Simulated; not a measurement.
## What other settings do to the phonons of Be4Bi2O (built on the sites of a database entry of Ca4Bi2O)

Which inputs matter for the phonons of Be4Bi2O (built on the sites of a database entry of Ca4Bi2O), and which break the run?

Method: DFT PBEsol, scalar-relativistic, plane waves, PAW.

Report form: the programs' logs are mostly left out.

The structure was built from a prototype and need not be the compound's stable phase.

### Step 1. Set-up

The structure is tetragonal, space group I4/mmm (No. 139). The conventional cell has a = 4.151 Å, b = 4.151 Å, c = 11.965 Å, α = 90.00°, β = 90.00°, γ = 90.00°. Nearest to Be lie 1 O at 1.56 Å. Nearest to Be lie 2 O at 2.08 Å. Nearest to Bi lie 1 Be at 2.60 Å. Nearest to O lie 2 Be at 1.56 Å. Farther neighbours and most contacts between anions are not listed.

Coordinates:

```cif
data_structure
_symmetry_space_group_name_H-M 'P 1'
_symmetry_Int_Tables_number 1
_cell_length_a 6.6641
_cell_length_b 6.6641
_cell_length_c 6.6641
_cell_angle_alpha 143.703
_cell_angle_beta 143.703
_cell_angle_gamma 52.272
_cell_volume 103.11
loop_
_atom_site_label
_atom_site_type_symbol
_atom_site_fract_x
_atom_site_fract_y
_atom_site_fract_z
_atom_site_occupancy
Be1 Be 0.36992 0.36992 0.00000 1
Be2 Be 0.50000 0.00000 0.50000 1
Be3 Be 0.63008 0.63008 0.00000 1
Be4 Be 0.00000 0.50000 0.50000 1
Bi5 Bi 0.15235 0.15235 0.00000 1
Bi6 Bi 0.84765 0.84765 0.00000 1
O7 O 0.50000 0.50000 0.00000 1
```

### Step 2. Zone-centre response

The cell comes from relaxations at this level that are not shown. The zone centre comes first: it holds the modes that light can see, as far as symmetry allows. No field response is asked, since the mesh shows no gap.

input.yaml

```yaml
crystal:
  lattice:
    - [-2.0757496891, 2.0757496891, 5.9826857501]
    - [2.0757496891, -2.0757496891, 5.9826857501]
    - [2.0757496891, 2.0757496891, -5.9826857501]
  atoms:
    - { symbol: Be, position: [0.3699222426, 0.3699222426, 0.0] }
    - { symbol: Be, position: [0.5, 0.0, 0.5] }
    - { symbol: Be, position: [0.6300777574, 0.6300777574, 0.0] }
    - { symbol: Be, position: [0.0, 0.5, 0.5] }
    - { symbol: Bi, position: [0.1523523208, 0.1523523208, 0.0] }
    - { symbol: Bi, position: [0.8476476792, 0.8476476792, 0.0] }
    - { symbol: O, position: [0.5, 0.5, 0.0] }
kpoints:
  mp_grid: { grid: [12, 12, 12] }
hamiltonian:
  xc: pbesol
scf:
  occupations: { method: methfessel_paxton, width: 0.2 }
output:
  eigenvalues: true
phonons:
  method: dfpt
```

Run with:

```console
$ dft run input.yaml --threads 8 --pin off --max-ram 14336MiB --backend cpu --events-out ev --progress --plain --runs-dir out
```

It took 2.1 min on 8 threads of AMD EPYC 7R43, shared host; peak memory 3.4 GiB.

This step gave:

- volume per atom: 14.73 Å³
- gap on the k-mesh: 0 eV
- sum-rule residual before enforcement: 1.18e-4 eV/Å²
- point group: 4/mmm
- highest optical mode at the zone centre (no LO-TO term): 934.9 cm⁻¹
- lowest optical zone-centre mode: -442.0 cm⁻¹

Patterns of degenerate modes are one choice out of their space. Modes at Γ, with each element's share of the kinetic energy (negative means imaginary):

| mode | frequency (cm⁻¹) | symmetry | Be % | Bi % | O % |
| --- | --- | --- | --- | --- | --- |
| 1 | -442.0 | Eu | 59 | 0 | 41 |
| 2 | -442.0 | Eu | 59 | 0 | 41 |
| 3 | -225.2 | Eu | 99 | 1 | 0 |
| 4 | -225.2 | Eu | 99 | 1 | 0 |
| 5 | -208.4 | Eg | 100 | 0 | 0 |
| 6 | -208.4 | Eg | 100 | 0 | 0 |
| 7 | 0.0 | acoustic | 8 | 89 | 3 |
| 8 | 0.0 | acoustic | 8 | 89 | 3 |
| 9 | 0.0 | acoustic | 8 | 89 | 3 |
| 10 | 80.6 | Eg | 0 | 100 | 0 |
| 11 | 80.6 | Eg | 0 | 100 | 0 |
| 12 | 122.3 | A1g | 0 | 100 | 0 |
| 13 | 151.0 | Eu | 41 | 6 | 54 |
| 14 | 151.0 | Eu | 41 | 6 | 54 |
| 15 | 238.6 | B2u | 100 | 0 | 0 |
| 16 | 260.8 | A2u | 51 | 11 | 38 |
| 17 | 263.4 | Eu | 94 | 4 | 2 |
| 18 | 263.4 | Eu | 94 | 4 | 2 |
| 19 | 372.6 | A2u | 92 | 1 | 7 |
| 20 | 695.4 | A1g | 100 | 0 | 0 |
| 21 | 934.9 | A2u | 49 | 0 | 51 |

Displacements in mode 1 (-442.0 cm⁻¹), the largest set to 1:
```
Be1  0.00  0.27  0.00
Be2  0.01  0.05  0.00
Be3  0.00  0.27  0.00
Be4  0.00  1.00  0.00
Bi5  0.00 -0.01  0.00
Bi6  0.00 -0.01  0.00
O7  -0.01 -0.67  0.00
```

Displacements in mode 10 (80.6 cm⁻¹), the largest set to 1:
```
Be1  0.00 -0.33  0.00
Be2  0.00  0.00  0.00
Be3  0.00  0.33  0.00
Be4  0.00  0.00  0.00
Bi5  0.01 -1.00  0.00
Bi6 -0.01  1.00  0.00
O7   0.00  0.00  0.00
```

Before it was imposed, the acoustic sum rule was missed by 1.2e-4 eV/Å². Small misses are needed for a sound result but don't prove that mesh and cutoff are converged. The lowest optical mode is imaginary, 442.0i cm⁻¹, so the energy falls along it.

### Step 3. The dispersion

Stability and thermal properties need the whole zone. Linear response on a 2×2×2 q mesh gives force constants as far as a supercell of that size would.

Edit input.yaml of step 2 so:

```diff
@@ -23 +23,10 @@
   method: dfpt
+  qmesh: [2, 2, 2]
+  temperatures: { t_max: 1000, t_step: 50 }
+  qpath:
+    path:
+      - [[0.0, 0.0, 0.0], [0.0, 0.0, 0.5], [0.25, 0.25, 0.25], [0.0, 0.5, 0.0], [0.0, 0.0, 0.0], [0.5, 0.5, -0.5], [0.28009522, 0.71990478, -0.28009522]]
+      - [[-0.28009522, 0.28009522, 0.28009522], [0.0, 0.0, 0.0]]
+      - [[0.0, 0.0, 0.5], [-0.06019045, 0.06019045, 0.5]]
+      - [[0.5, 0.5, -0.06019045], [0.5, 0.5, -0.5]]
+    npoints: 10
```

Wall time 13 min (8 threads); peak memory 4 GiB.

Numbers from this step:

```yaml
sum_rule_residual_before_enforcement: 1.15e-4 eV/Å²
lowest_frequency_on_the_path: -443.1 cm⁻¹
highest_frequency_on_the_path_or_at_a_solved_wavevector: 957.3 cm⁻¹
lowest_mode_on_the_q_mesh_acoustic_modes_at_gamma_apart: -443.1 cm⁻¹
```

Frequencies (cm⁻¹) solved at each irreducible wavevector; negative means imaginary. Frequencies by wavevector, by row:

| q in reciprocal lattice units | star | mode 1 | mode 2 | mode 3 | mode 4 | mode 19 | mode 20 | mode 21 |
| --- | --- | --- | --- | --- | --- | --- | --- | --- |
| 0 0 0 | 1 | -442 | -442 | -225.2 | -225.2 | 372.6 | 695.4 | 934.9 |
| 0 0 -0.5 | 2 | -279.6 | -238.4 | -217.8 | -177.1 | 342.5 | 724.5 | 938 |
| 0 -0.5 0 | 4 | -430.7 | -179.9 | -128.7 | -33.3 | 371.8 | 729.2 | 921.4 |
| -0.5 -0.5 -0.5 | 1 | -443.1 | -443.1 | -219.2 | -219.2 | 405.6 | 707.5 | 957.3 |

Symmetry leaves 4 wavevectors to solve. The lowest mode among them, the acoustic zeros apart, lies at q = (-0.5, -0.5, -0.5) and is imaginary, 443.1i cm⁻¹, so the energy falls along it.

### Step 4. Test: a typed displacement of 0.3 Å

The change under test: a typed displacement of 0.3 Å. A short step drowns in force noise and a long one picks up anharmonic terms. Against the base run the input also has finite displacements, to which this key belongs, in place of linear response, in the unit cell and a cap on SCF iterations.

input.yaml, the sections that differ from step 3:

```yaml
scf:
  occupations: { method: methfessel_paxton, width: 0.2 }
  max_iter: 70
phonons:
  method: fd
  supercell: [1, 1, 1]
  amplitude: 0.3
# crystal, kpoints, hamiltonian, output: as in step 3
```

Run time: 2.2 min. Hardware: 8 threads; peak memory 1.5 GiB.

The run was cut off at the time limit after its SCF cycle had converged; no result of it is taken.

The program's message: “Warning: RAYON”

The fault put into the input: a displacement far too long.

### Step 5. Results

| Property | Result |
| --- | --- |
| highest optical mode at the zone centre (no LO-TO term), base | 935 cm⁻¹ |
| lowest optical zone-centre mode, base | -442 cm⁻¹ |

What this shows: With a typed displacement of 0.3 Å the run was stopped at its time limit after 131 s, which says nothing on the setting. The base run itself has imaginary modes: it ran to its end, but the structure is not a minimum. The q mesh stands for a supercell only 8.3 Å across, so branches between the solved wavevectors are rough. With no gap, or one that is small against the smearing, the frequencies hang on the k mesh and the smearing, most of all near Kohn anomalies. Spin-orbit coupling is left out, which can matter for the heavy elements here. A phonon run warned that its eigensolver left some bands unconverged in a pass. The starting cell was built on a prototype and not taken from a measurement, so the phase need not exist. These are harmonic frequencies at zero temperature: anharmonic shifts, linewidths and thermal expansion are left out.

[Logs are printed without paths, hosts, clocks, repeated set-up lines and the standing remarks that a program may print on its own settings, such as how far it seeks lower states.]

[Hosts, paths, dates, database ids (printed as entryN), source tags and the programs' standing remarks are cut or masked in the printed files.]
